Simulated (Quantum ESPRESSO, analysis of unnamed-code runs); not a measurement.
# C_P (−1) in AlP (F-43m): what the highest mode of the displaced atoms depends on (Quantum ESPRESSO)

Aim: to see which settings move the highest mode of the displaced atoms of C_P in AlP (F-43m) at charge −1, by how much and at what price.

Plane-wave DFT in Quantum ESPRESSO 7.5 at the zone centre of each supercell, on GBRV ultrasoft potentials unless a row says otherwise, each set-up with its own host cell. After a relaxation a few atoms at the defect (those nearest to its light atom or its centre) are displaced by ±0.015 Å, the others held, and the harmonic modes are solved from the forces. Times come from shared hosts of several kinds and count the displaced-atom runs alone. These are calculated values, not measurements.

In the base set-up the atom that carries the highest mode (C) ends with Al at 1.99, Al at 1.99, Al at 1.99 and Al at 1.99 Å as nearest neighbours. The structures are local minima reached from one kind of start; other sites or distortions can lie lower, and none is compared here.

## 1. Size of the cell

Images of the defect overlap, and the zone centre samples the host's bands coarsely; both fade as cells grow, though unevenly, since the sampling depends on the cell's shape. All at LDA, 45 Ry.

| host atoms (repeat) | highest modes (cm⁻¹) | highest lies on | atoms displaced | wall time × threads | note |
| --- | --- | --- | --- | --- | --- |
| 32 (9.4 Å) | 628 (3), 418, 320 (5) | C17, share 0.82 | 5 | 7.7 min × 4 |  |
| 54 (11.5 Å) | 615 (3), 419, 329 (3) | C18, share 0.83 | 5 | 19 min × 4 |  |
| 64 (10.9 Å) | 640 (3), 421, 326 (3) | C8, share 0.82 | 5 | 28 min × 4 |  |
| 128 (15.4 Å) | 645 (3), 423, 328 (3) | C54, share 0.82 | 5 | 1.9 h × 4 |  |

Over cells of 32 to 128 atoms the highest mode of the displaced atoms lies between 615 and 645 cm⁻¹, ends at 645 and is within about 10 cm⁻¹ of the last value from 64 atoms on. It doesn't move in one direction.

## 2. Plane-wave cutoff

Host cell and all else are run anew at each cutoff; differences of energies settle sooner than total energies. 64 host atoms, LDA.

| cutoff (Ry), host volume an atom (Å³) | highest modes (cm⁻¹) | highest lies on | atoms displaced | wall time × threads | note |
| --- | --- | --- | --- | --- | --- |
| 25 (20.03) | 640 (3), 421, 327 (3) | C8, share 0.82 | 5 | 8.1 min × 4 |  |
| 31 (20.04) | 640 (3), 421, 326 (3) | C8, share 0.82 | 5 | 13 min × 4 |  |
| 38 (20.04) | 640 (3), 421, 326 (3) | C8, share 0.82 | 5 | 16 min × 4 |  |
| 45 (20.04) | 640 (3), 421, 326 (3) | C8, share 0.82 | 5 | 28 min × 4 |  |
| 58 (20.04) | 640 (3), 421, 326 (3) | C8, share 0.82 | 5 | 33 min × 4 |  |

Against the cutoff it is within about 10 cm⁻¹ of the last value from 25 Ry on. The lowest cutoff compared, 25 Ry, is off by 0 cm⁻¹.

## 3. Functional

Each functional has its own host cell and relaxed structures. 64 host atoms.

| functional | highest modes (cm⁻¹) | highest lies on | atoms displaced | wall time × threads | note |
| --- | --- | --- | --- | --- | --- |
| PBE | 609 (3), 405, 314 (3) | C8, share 0.83 | 5 | 28 min × 4 |  |
| LDA | 640 (3), 421, 326 (3) | C8, share 0.82 | 5 | 28 min × 4 |  |

The functionals span 31 cm⁻¹, from PBE (609) to LDA (640).

## 4. Potentials

Other sets of potentials, each at the cutoff given and in its own relaxed host cell, with the same functional (LDA, in another of its fits) and 64 host atoms.

| potentials (cutoff in Ry; host volume an atom, Å³) | highest modes (cm⁻¹) | highest lies on | atoms displaced | wall time × threads | note |
| --- | --- | --- | --- | --- | --- |
| PseudoDojo 0.4.1 SR LDA standard (82; 19.98) | 641 (3), 421, 327 (3) | C8, share 0.82 | 5 | 39 min × 4 |  |
| JTH 2.0 LDA (36; 20.02) | 640 (3), 421, 327 (3) | C8, share 0.82 | 5 | 9.4 min × 4 |  |
| GBRV 1.5 (45; 20.04) | 640 (3), 421, 326 (3) | C8, share 0.82 | 5 | 28 min × 4 |  |

In the highest mode of the displaced atoms the rows differ by up to 1 cm⁻¹. The cutoffs of the other sets were not varied, so one may be too low; that error, in the host cell too, is part of the difference.

## 5. Results

| Item | Value |
| --- | --- |
| highest mode of the displaced atoms, largest cell compared (128 atoms, LDA) | 645 cm⁻¹ |
| spread over the cutoffs | 0 cm⁻¹ |
| spread over these functionals | 31 cm⁻¹ |
| spread over the potentials at these cutoffs | 1 cm⁻¹ |

What this shows: Among the rows shown, the highest mode of the displaced atoms spans, largest first: the local or semilocal functional (31 cm⁻¹), the cell (size and shape) (30 cm⁻¹), the potentials with their cutoffs (1 cm⁻¹) and the cutoff (0 cm⁻¹). Each range rests on a few rows, one of which can set it, so near ranges are not ranked by this. Harmonic modes with the far atoms held; a number in brackets behind a mode counts modes that lie together (within 0.3 cm⁻¹, 1.3 in Quantum ESPRESSO). The modes aren't set against the host's spectrum here; a mode inside it is discrete only because the far atoms are held.

Wall times in the study that this comes from, which may hold more runs than are used here (Quantum ESPRESSO's pw.x), on shared hosts:

| run | level | formula | atoms | charge | k-mesh | cutoff | hardware | runs | wall time |
| --- | --- | --- | --- | --- | --- | --- | --- | --- | --- |
| cell relaxation | LDA | AlP | 2 | 0 | 7×7×7 | 340.1 eV to 789.1 eV | 4 MPI ranks of Arm Neoverse V2 | 4 | 3 to 8.7 s each |
| relaxation of atoms | LDA | Al32P31C | 64 | -1 | – | 340.1 eV to 789.1 eV | 4 MPI ranks of Arm Neoverse V2 | 4 | 3.6 to 14 min each |
| SCF | LDA | Al32P31C | 64 | -1 | – | 340.1 eV to 789.1 eV | 4 MPI ranks of Arm Neoverse V2 | 120 | 16 to 69 s each |
| cell relaxation | LDA | AlP | 2 | 0 | 7×7×7 | 489.8 eV to 653.1 eV | 4 MPI ranks of Arm Neoverse V1 | 6 | 4 to 6.4 s each |
| relaxation of atoms | LDA | various | 32 to 128 | -1 | – | 489.8 eV to 1115.7 eV | 4 MPI ranks of Arm Neoverse V1 | 6 | 3.7 to 64 min each |
| SCF | LDA | various | 32 to 128 | -1 | – | 489.8 eV to 1115.7 eV | 4 MPI ranks of Arm Neoverse V1 | 180 | 14 s to 4.2 min each |
| cell relaxation | PBE | AlP | 2 | 0 | 7×7×7 | 612.3 eV | 4 MPI ranks of Arm Neoverse V1 | 1 | 8.6 s |
| relaxation of atoms | PBE | Al32P31C | 64 | -1 | – | 612.3 eV | 4 MPI ranks of Arm Neoverse V1 | 1 | 13 min |
| SCF | PBE | Al32P31C | 64 | -1 | – | 612.3 eV | 4 MPI ranks of Arm Neoverse V1 | 30 | 51 to 59 s each |

[Hosts, paths, dates, database ids (printed as entryN), source tags and the programs' standing remarks are cut or masked in the printed files.]
